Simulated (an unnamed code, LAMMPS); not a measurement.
# How settings change the result for glassy 22SiO2-48B2O3-15CaO-15K2O (mol %) (103 atoms), part 2 of 4

One fixed geometry of glassy 22SiO2-48B2O3-15CaO-15K2O (mol %) (103 atoms) is solved on a ladder of settings. A setting counts as converged where the r.m.s. difference of forces stays under 1 % of the r.m.s. force.

unnamed code; Kohn-Sham DFT, PBE, PAW (set soft_2), plane waves.

The cell: 6 Si, 26 B, 4 Ca, 8 K and 59 O. The quench rate of 20 K/ps far exceeds what a furnace or splat quench reaches. The starting topology of bonds comes from the classical model. Only the Γ point is sampled in the main run, in a cell whose shortest periodic width is 11 Å.

So far. Step 3 (Plane-wave single point): The r.m.s. force component of 1.2 eV/Å and the pressure of -3.7 GPa set the scale for the differences below.

## 4. Accuracy high

The program's preset is set to high. The cutoff stays at 420 eV, so this doesn't test the plane-wave basis.

The input, input.yaml:

```yaml
crystal:
  lattice:
    - [11.10995, 0.0, 0.0]
    - [0.0, 11.10995, 0.0]
    - [0.0, 0.0, 11.10995]
  atoms:
    [... the 103 atom lines of step 3 ...]
kpoints:
  mp_grid: { grid: [1, 1, 1] }
hamiltonian:
  xc: pbe
scf:
  occupations: { method: gaussian, width: 0.05 }
output:
  forces: true
  stress: true
  populations: intrinsic
  dos:
    method: { smearing: { sigma: 0.08 } }
    de: 0.1
    projected: { site_lists: { B: [B], Ca: [Ca], K: [K], O: [O], Si: [Si] } }
  eigenvalues: true
accuracy: high
```

Started as:

```sh
> dft run input.yaml --threads 4 --pin off --max-ram 8192MiB --backend cpu --events-out ev --progress --plain --runs-dir out
```

The program printed:

```text
[...]
Crystal: 103 atoms, lattice volume = 1371.312 Å³
Basis set: ecut = 420 eV, 26865 PW (Γ), exchange–correlation on 180×180×180 points (8 copies of the dense FFT grid, shifted against one another)
Bands: 387, of which v1, the nominal top of the filled ones, is band 284 counted from 1 (283 counted from 0)
Symmetry: 1 space group operations
[...]
k-points: 1
[...]
SCF iter   1: F=—  HF=-61009.102343 eV  |F-HF|=—  |Δ(HF+E_count)|=         —  Δρ=3.76e-3  dr2=2.90e-1  ethr=1.77e-3  ⟨swp⟩=7.0  Hψ=1871  notcnv=0  defer=87
[...]
SCF iter  12: F=—  HF=-61009.044316 eV  |F-HF|=—  |Δ(HF+E_count)|=   5.81e-9  Δρ=4.63e-7  dr2=2.45e-9  ethr=1.00e-12  ⟨swp⟩=5.0  Hψ=1187  notcnv=0
SCF iter  13: F=-61009.044316 eV  HF=-61009.044316 eV  |F-HF|=5.82e-11  |Δ(HF+E_count)|=  7.28e-11  Δρ=1.49e-7  dr2=2.98e-10  ethr=1.00e-12  ⟨swp⟩=3.0  Hψ=1179  notcnv=0
SCF 1 converged in 13 iterations: F = -61009.044316 eV  dr2 = 2.98e-10
[...]
SCF converged after 13 iterations
Free energy (F): -61009.044316 eV
[...]
Internal energy: -61009.044316 eV  (E = F + TS)
E sigma→0 (E₀):  -61009.044316 eV
Fermi energy:    5.396401 eV
[...]
Σ components = -61009.044316   (vs F -61009.044316, Δ=0.00e0)
--- Forces (eV/Å), atoms counted from 1 ---
  atom   1  Si    -1.15465605    -1.84816706     1.19077499
  atom   2  Si    -3.42340393    -0.19982915    -2.07803974
  atom   3  Si    -0.07411236    -0.48876376     0.97370696
  atom   4  Si     0.12899112     0.19278528    -0.46681963
[...]
atom 103  O     -1.10062177     0.32206857     0.09222490
  max |Σ_I F_I| component: 7.65e-6 eV/Å
--- Stress (GPa, compression-positive) ---
       -1.057020      -0.776007      -0.716279
       -0.776001      -5.466057      -0.554996
       -0.716282      -0.554999      -4.554461
  P = ⅓ Tr σ = -3.6925 GPa (-36.925 kbar)
--- Band table (eV) ---
[...]
--- intrinsic populations: 103 sites ---
  site symbol       q [e]
     0     Si      2.2719
     1     Si      2.2843
     2     Si      2.2512
[...]
102      O      6.4560
  spilling = 0.000000 (of n_electrons = 568.000000)
```

Wall time 26 s (4 threads of Arm Neoverse V2, shared host); peak memory 2 GiB.

Forces differ from the reference by 0.003 meV/Å r.m.s., 3.0e-4 % of their size.

## 5. Dispersion D4

Semilocal functionals miss long-range dispersion, so a term for it is added. Such a term doesn't depend on the density, so the levels stay.

This step: Kohn-Sham DFT, PBE+D4, PAW (set soft_2), plane waves (unnamed code).

input.yaml: that of step 4 with these lines changed.

```diff
@@ -11,2 +11,3 @@
   xc: pbe
+  dispersion: d4
 scf:
@@ -18,3 +19,3 @@
   dos:
-    method: { smearing: { sigma: 0.08 } }
+    method: { smearing: { sigma: 0.15 } }
     de: 0.1
@@ -22,2 +23 @@
   eigenvalues: true
-accuracy: high
```

The program printed:

```text
[...]
Crystal: 103 atoms, lattice volume = 1371.312 Å³
Basis set: ecut = 420 eV, 26865 PW (Γ), exchange–correlation on 150×150×150 points (8 copies of the dense FFT grid, shifted against one another)
Bands: 387, of which v1, the nominal top of the filled ones, is band 284 counted from 1 (283 counted from 0)
Symmetry: 1 space group operations
[...]
k-points: 1
[...]
SCF iter   1: F=—  HF=-61021.647489 eV  |F-HF|=—  |Δ(HF+E_count)|=         —  Δρ=3.76e-3  dr2=2.90e-1  ethr=1.77e-3  ⟨swp⟩=7.0  Hψ=1871  notcnv=0  defer=87
[...]
SCF iter  10: F=—  HF=-61021.589495 eV  |F-HF|=—  |Δ(HF+E_count)|=   1.30e-7  Δρ=3.10e-6  dr2=1.11e-7  ethr=1.76e-11  ⟨swp⟩=17.0  Hψ=2687  notcnv=0
SCF iter  11: F=-61021.589495 eV  HF=-61021.589495 eV  |F-HF|=4.45e-9  |Δ(HF+E_count)|=   3.25e-9  Δρ=6.28e-7  dr2=5.57e-9  ethr=1.76e-11  ⟨swp⟩=5.0  Hψ=1241  notcnv=0
WARN: dispersion: an atom stands within reach of a switch of its C6 between two reference coordination numbers of its element: through that C6 alone, e_disp changes by 0.025 eV or more while the distances to its neighbours run over a stretch of 0.05 Å that contains this geometry (sites counted from 0 in the run's list of atoms or, [...]
SCF 1 converged in 11 iterations: F = -61021.589495 eV  dr2 = 5.57e-9
[...]
SCF converged after 11 iterations
Free energy (F): -61021.589495 eV
[...]
Internal energy: -61021.589495 eV  (E = F + TS)
E sigma→0 (E₀):  -61021.589495 eV
Fermi energy:    5.396399 eV
[...]
Σ components = -61021.589495   (vs F -61021.589495, Δ=0.00e0)
--- Forces (eV/Å), atoms counted from 1 ---
  atom   1  Si    -1.17667957    -1.86147246     1.16719319
  atom   2  Si    -3.45026144    -0.17863027    -2.12916688
  atom   3  Si    -0.08353895    -0.47730179     1.02478873
  atom   4  Si     0.17281074     0.14167763    -0.45898499
[...]
atom 103  O     -1.09009481     0.32388034     0.10304311
  max |Σ_I F_I| component: 1.68e-5 eV/Å
--- Stress (GPa, compression-positive) ---
       -2.414592      -0.752489      -0.687551
       -0.752482      -6.809985      -0.561981
       -0.687555      -0.561984      -5.924004
  P = ⅓ Tr σ = -5.0495 GPa (-50.495 kbar)
--- Band table (eV) ---
[...]
--- intrinsic populations: 103 sites ---
  site symbol       q [e]
     0     Si      2.2719
     1     Si      2.2843
     2     Si      2.2512
[...]
102      O      6.4560
  spilling = -0.000000 (of n_electrons = 568.000000)
```

Run time: 23 s. Hardware: 4 threads; peak memory 1.8 GiB.

The program notes that the dispersion model switches parameters near this geometry.

Forces differ from the reference by 15 meV/Å r.m.s., 1.3 % of their size; the pressure by -1.4 GPa. The program warns that the dispersion model switches parameters near this geometry, so part of the change in forces and pressure may be an artefact.

## 6. K-mesh 2×2×2

Large cells are often run on few k-points; this run checks whether the reference had enough.

This step: Kohn-Sham DFT, PBE, PAW (set soft_2), plane waves (unnamed code).

input.yaml, the sections that differ from step 5:

```yaml
kpoints:
  mp_grid: { grid: [2, 2, 2] }
hamiltonian:
  xc: pbe
output:
  forces: true
  stress: true
  populations: true
  dos:
    method: { smearing: { sigma: 0.08 } }
    de: 0.1
    projected: { site_lists: { B: [B], Ca: [Ca], K: [K], O: [O], Si: [Si] } }
  eigenvalues: true
# crystal, scf: as in step 5
```

The program printed:

```text
[...]
Crystal: 103 atoms, lattice volume = 1371.312 Å³
Basis set: ecut = 420 eV, 26865 PW (Γ), exchange–correlation on 150×150×150 points (8 copies of the dense FFT grid, shifted against one another)
Bands: 387, of which v1, the nominal top of the filled ones, is band 284 counted from 1 (283 counted from 0)
Symmetry: 1 space group operations
[...]
k-points: 8
[...]
SCF iter   1: F=—  HF=-61009.130607 eV  |F-HF|=—  |Δ(HF+E_count)|=         —  Δρ=3.74e-3  dr2=2.87e-1  ethr=1.77e-3  ⟨swp⟩=7.0  Hψ=15013  notcnv=0  defer=685
[...]
SCF iter  10: F=—  HF=-61009.074036 eV  |F-HF|=—  |Δ(HF+E_count)|=   1.48e-7  Δρ=3.16e-6  dr2=1.14e-7  ethr=1.76e-11  ⟨swp⟩=18.4  Hψ=20461  notcnv=0
SCF iter  11: F=-61009.074036 eV  HF=-61009.074036 eV  |F-HF|=4.55e-9  |Δ(HF+E_count)|=   3.51e-9  Δρ=6.33e-7  dr2=5.69e-9  ethr=1.76e-11  ⟨swp⟩=5.0  Hψ=10383  notcnv=0
SCF 1 converged in 11 iterations: F = -61009.074036 eV  dr2 = 5.69e-9
[...]
SCF converged after 11 iterations
Free energy (F): -61009.074036 eV
[...]
Internal energy: -61009.074036 eV  (E = F + TS)
E sigma→0 (E₀):  -61009.074036 eV
Fermi energy:    5.397977 eV
[...]
Σ components = -61009.074036   (vs F -61009.074036, Δ=0.00e0)
--- Forces (eV/Å), atoms counted from 1 ---
  atom   1  Si    -1.15635715    -1.84555687     1.19088770
  atom   2  Si    -3.42552379    -0.20129313    -2.07439572
  atom   3  Si    -0.07146543    -0.48788353     0.97258265
  atom   4  Si     0.12653564     0.19069670    -0.46464006
[...]
atom 103  O     -1.09957811     0.32142784     0.09371322
  max |Σ_I F_I| component: 1.95e-5 eV/Å
--- Stress (GPa, compression-positive) ---
       -1.060981      -0.776009      -0.714778
       -0.776003      -5.457712      -0.556575
       -0.714782      -0.556578      -4.556347
  P = ⅓ Tr σ = -3.6917 GPa (-36.917 kbar)
--- Band table (eV; the first three rows and the last of 8) ---
[...]
--- Löwdin populations: 103 sites ---
  site symbol       q [e]
     0     Si      2.2549
     1     Si      2.2665
     2     Si      2.2348
[...]
102      O      6.3985
  spilling = 0.009773 (of n_electrons = 568.000000)
```

It took 3.5 min on 4 threads; peak memory 6.1 GiB; 14 min of CPU time.

The program notes that it cut back its work space to fit the memory limit.

Forces differ from the reference by 2.8 meV/Å r.m.s., 0.24 % of their size, well within a tolerance of 1 %; the energy by -0.29 meV/atom. It took 3.5 min and 11 cycles; the reference's time can't be set against it, since the two runs asked for unlike analyses.

## 7. Support functions medium

With localised support functions most steps grow linearly with size, though the diagonalisation grows faster unless the density matrix is cut; this run measures error and cost at this size. Besides, the program derives a nominal cutoff of 464 eV for this run, against the reference's 420.

This step: Kohn-Sham DFT, PBE, PAW (set soft_2), localised support functions (medium) (unnamed code).

input.yaml: that of step 6 with these lines changed.

```diff
@@ -8,3 +8,3 @@
 kpoints:
-  mp_grid: { grid: [2, 2, 2] }
+  mp_grid: { grid: [1, 1, 1] }
 hamiltonian:
@@ -13,2 +13,4 @@
   occupations: { method: gaussian, width: 0.05 }
+  eigensolver: { kind: { support_functions: { accuracy: medium } } }
+  max_iter: 150
 output:
```

The program printed:

```text
Warning: scf.eigensolver.kind.support_functions: disabling space-group detection — the functions' gradient is summed over unrotated k-points, so no spatial operation reduces the k-mesh or symmetrises the density; time reversal is kept, so that k and −k are solved as one point where they differ and the mesh holds both, and exact exchange and, on two spinor components, a DFT+U term hold to it where the run has them: [...]
Warning: basis.ecutwfc = 464 eV, auto-derived: no grid that the accuracy of the support functions lays serves the files at the lower one that their records recommend; a deck with other species or settings can derive another value
settings of this run that can trade accuracy for cost: scf.eigensolver.kind.support_functions [...]
[...]
Crystal: 103 atoms, lattice volume = 1371.312 Å³
Basis set: ecut = 464 eV, 31103 PW (Γ), exchange–correlation on 180×180×180 points (8 copies of the dense FFT grid, shifted against one another)
Bands: 341, of which v1, the nominal top of the filled ones, is band 284 counted from 1 (283 counted from 0)
Symmetry: 1 space group operations
k-points: 1
[...]
SCF iter   1: F=—  HF=-60994.087307 eV  |F-HF|=—  |Δ(HF+E_count)|=         —  Δρ=8.40e-2  dr2=1.04e2  ethr=1.00e-1
[...]
SCF iter  14: F=—  HF=-61009.498993 eV  |F-HF|=—  |Δ(HF+E_count)|=   2.11e-3  Δρ=9.54e-6  dr2=2.27e-6  ethr=1.80e-9  κ⁻¹=1.5e-5(r=7)
SCF iter  15: F=-61009.500770 eV  HF=-61009.500770 eV  |F-HF|=1.01e-7  |Δ(HF+E_count)|=   1.78e-3  Δρ=5.37e-6  dr2=6.29e-7  ethr=3.99e-10
SCF 1 converged in 15 iterations: F = -61009.533946 eV  dr2 = 6.29e-7
[...]
output.dos: on the support functions the solved levels are converged up to 4.197 eV from the Fermi level, so that the curves end at 3.732 eV, below the run's highest bands: a larger scf.n_extra_bands or scf.max_iter (beside forces or a stress its default or more) can extend them
SCF converged after 15 iterations
Stability not checked: this state was not tested for a lower state beside it, because the mixer in use, unlike msr1, does not test its closes by its own steps (another_mixer; see scf.mixing.algorithm and scf.lower_state_search)
Free energy (F): -61009.533946 eV
[...]
Internal energy: -61009.533946 eV  (E = F + TS)
E sigma→0 (E₀):  -61009.533946 eV
Fermi energy:    5.396828 eV
[...]
Σ components = -61009.533946   (vs F -61009.533946, Δ=0.00e0)
--- Forces (eV/Å), atoms counted from 1 ---
  atom   1  Si    -1.15553924    -1.84922283     1.19107240
  atom   2  Si    -3.42362137    -0.19986917    -2.07883410
  atom   3  Si    -0.07438343    -0.48889490     0.97329926
  atom   4  Si     0.12804890     0.19259186    -0.46652989
[...]
atom 103  O     -1.09997475     0.32224225     0.09315295
  max |Σ_I F_I| component: 9.27e-3 eV/Å
--- Stress (GPa, compression-positive) ---
       -1.040930      -0.776315      -0.716927
       -0.776309      -5.448436      -0.554950
       -0.716930      -0.554953      -4.535440
  P = ⅓ Tr σ = -3.6749 GPa (-36.749 kbar)
--- Band table (eV) ---
[...]
--- Löwdin populations: 103 sites ---
  site symbol       q [e]
     0     Si      2.2556
     1     Si      2.2678
     2     Si      2.2353
[...]
102      O      6.3980
  spilling = 0.009802 (of n_electrons = 568.000000)
[...]
```

Wall time 3.4 min (4 threads); peak memory 4.3 GiB.

The program notes that the band table was not solved further than the SCF left it and it switched symmetry off.

Keys that differ from the reference: support_functions.accuracy = "medium" and scf.max_iter = 150.

Forces differ from the reference by 1.3 meV/Å r.m.s., 0.11 % of their size, well within a tolerance of 1 %; the energy by -4.8 meV/atom. It took 3.4 min and 15 cycles; the reference's time can't be set against it, since the two runs asked for unlike analyses.

## 8. Functional revPBE

This functional strengthens the gradient correction of exchange, which tends to weaken binding against PBE.

This step: Kohn-Sham DFT, revPBE, PAW (set soft_2), plane waves (unnamed code).

input.yaml, the sections that differ from step 7:

```yaml
hamiltonian:
  xc: revpbe
scf:
  occupations: { method: gaussian, width: 0.05 }
output:
  forces: true
  stress: true
  populations: intrinsic
  dos:
    method: { smearing: { sigma: 0.1 } }
    de: 0.1
    projected: { site_lists: { B: [B], Ca: [Ca], K: [K], O: [O], Si: [Si] } }
  eigenvalues: true
# crystal, kpoints: as in step 7
```

The program printed:

```text
[...]
Crystal: 103 atoms, lattice volume = 1371.312 Å³
Basis set: ecut = 420 eV, 26865 PW (Γ), exchange–correlation on 150×150×150 points (8 copies of the dense FFT grid, shifted against one another)
Bands: 387, of which v1, the nominal top of the filled ones, is band 284 counted from 1 (283 counted from 0)
Symmetry: 1 space group operations
[...]
k-points: 1
[...]
SCF iter   1: F=—  HF=-61155.118736 eV  |F-HF|=—  |Δ(HF+E_count)|=         —  Δρ=5.01e-3  dr2=4.81e-1  ethr=1.77e-3  ⟨swp⟩=7.0  Hψ=1881  notcnv=0  defer=86
[...]
SCF iter   9: F=—  HF=-61155.039687 eV  |F-HF|=—  |Δ(HF+E_count)|=   1.23e-6  Δρ=5.80e-6  dr2=4.34e-7  ethr=3.66e-10  ⟨swp⟩=2.0  Hψ=505  notcnv=0  defer=98
SCF iter  10: F=-61155.039687 eV  HF=-61155.039687 eV  |F-HF|=4.01e-9  |Δ(HF+E_count)|=   1.44e-7  Δρ=2.73e-6  dr2=9.23e-8  ethr=1.76e-11  ⟨swp⟩=18.0  Hψ=2600  notcnv=0
SCF 1 converged in 10 iterations: F = -61155.039687 eV  dr2 = 9.23e-8
[...]
SCF converged after 10 iterations
Free energy (F): -61155.039687 eV
[...]
Internal energy: -61155.039687 eV  (E = F + TS)
E sigma→0 (E₀):  -61155.039687 eV
Fermi energy:    5.650592 eV
[...]
Σ components = -61155.039687   (vs F -61155.039687, Δ=0.00e0)
--- Forces (eV/Å), atoms counted from 1 ---
  atom   1  Si    -1.17421475    -1.88117422     1.20748409
  atom   2  Si    -3.43484835    -0.20587344    -2.10395074
  atom   3  Si    -0.07154647    -0.51449240     0.97344691
  atom   4  Si     0.13359593     0.19364141    -0.47593003
[...]
atom 103  O     -1.09250597     0.32484513     0.11446953
  max |Σ_I F_I| component: 1.20e-4 eV/Å
--- Stress (GPa, compression-positive) ---
        1.153035      -0.731891      -0.740594
       -0.731883      -3.080479      -0.563734
       -0.740598      -0.563737      -2.236264
  P = ⅓ Tr σ = -1.3879 GPa (-13.879 kbar)
--- Band table (eV) ---
[...]
--- intrinsic populations: 103 sites ---
  site symbol       q [e]
     0     Si      2.2581
     1     Si      2.2711
     2     Si      2.2370
[...]
102      O      6.4636
  spilling = -0.000000 (of n_electrons = 568.000000)
```

Elapsed: 20 s, on 4 threads; peak memory 1.8 GiB; 76 s of CPU time.

Forces differ from the reference by 47 meV/Å r.m.s., 4.0 % of their size; the pressure by +2.3 GPa and the gap by +0.19 eV.

## 9. Functional RPBE

This functional strengthens the gradient correction of exchange, which tends to weaken binding against PBE.

This step: Kohn-Sham DFT, RPBE, PAW (set soft_2), plane waves (unnamed code).

input.yaml: that of step 8 with these lines changed.

```diff
@@ -10,3 +10,3 @@
 hamiltonian:
-  xc: revpbe
+  xc: rpbe
 scf:
@@ -16,3 +16,3 @@
   stress: true
-  populations: intrinsic
+  populations: true
   dos:
```

The program printed:

```text
[...]
Crystal: 103 atoms, lattice volume = 1371.312 Å³
Basis set: ecut = 420 eV, 26865 PW (Γ), exchange–correlation on 150×150×150 points (8 copies of the dense FFT grid, shifted against one another)
Bands: 387, of which v1, the nominal top of the filled ones, is band 284 counted from 1 (283 counted from 0)
Symmetry: 1 space group operations
[...]
k-points: 1
[...]
SCF iter   1: F=—  HF=-61211.176070 eV  |F-HF|=—  |Δ(HF+E_count)|=         —  Δρ=5.47e-3  dr2=5.45e-1  ethr=1.77e-3  ⟨swp⟩=7.0  Hψ=1871  notcnv=0  defer=88
[...]
SCF iter   9: F=—  HF=-61211.077541 eV  |F-HF|=—  |Δ(HF+E_count)|=   6.36e-7  Δρ=5.34e-6  dr2=3.55e-7  ethr=2.52e-10  ⟨swp⟩=2.0  Hψ=568  notcnv=0  defer=98
SCF iter  10: F=-61211.077541 eV  HF=-61211.077541 eV  |F-HF|=9.82e-9  |Δ(HF+E_count)|=   6.08e-8  Δρ=2.00e-6  dr2=5.41e-8  ethr=1.76e-11  ⟨swp⟩=18.0  Hψ=2604  notcnv=0
SCF 1 converged in 10 iterations: F = -61211.077541 eV  dr2 = 5.41e-8
[...]
SCF converged after 10 iterations
Free energy (F): -61211.077541 eV
[...]
Internal energy: -61211.077541 eV  (E = F + TS)
E sigma→0 (E₀):  -61211.077541 eV
Fermi energy:    5.613234 eV
[...]
Σ components = -61211.077541   (vs F -61211.077541, Δ=0.00e0)
--- Forces (eV/Å), atoms counted from 1 ---
  atom   1  Si    -1.18376265    -1.88333357     1.21505822
  atom   2  Si    -3.44056706    -0.21810302    -2.11637438
  atom   3  Si    -0.06823475    -0.52936202     0.96589285
  atom   4  Si     0.12959662     0.19481473    -0.46856628
[...]
atom 103  O     -1.08753711     0.32758072     0.12428139
  max |Σ_I F_I| component: 1.27e-4 eV/Å
--- Stress (GPa, compression-positive) ---
        1.746784      -0.719003      -0.746605
       -0.718995      -2.420440      -0.562213
       -0.746609      -0.562216      -1.604292
  P = ⅓ Tr σ = -0.7593 GPa (-7.593 kbar)
--- Band table (eV) ---
[...]
--- Löwdin populations: 103 sites ---
  site symbol       q [e]
     0     Si      2.2365
     1     Si      2.2495
     2     Si      2.2163
[...]
102      O      6.4078
  spilling = 0.009711 (of n_electrons = 568.000000)
```

Wall time 20 s (4 threads); peak memory 1.8 GiB.

Forces differ from the reference by 63 meV/Å r.m.s., 5.4 % of their size; the pressure by +2.9 GPa and the gap by +0.041 eV.

(Continued in part 3 of 4.)

[Logs are printed without paths, hosts, clocks, repeated set-up lines and the standing remarks that a program may print on its own settings, such as how far it seeks lower states.]

[Hosts, paths, dates, database ids (printed as entryN), source tags and the programs' standing remarks are cut or masked in the printed files.]
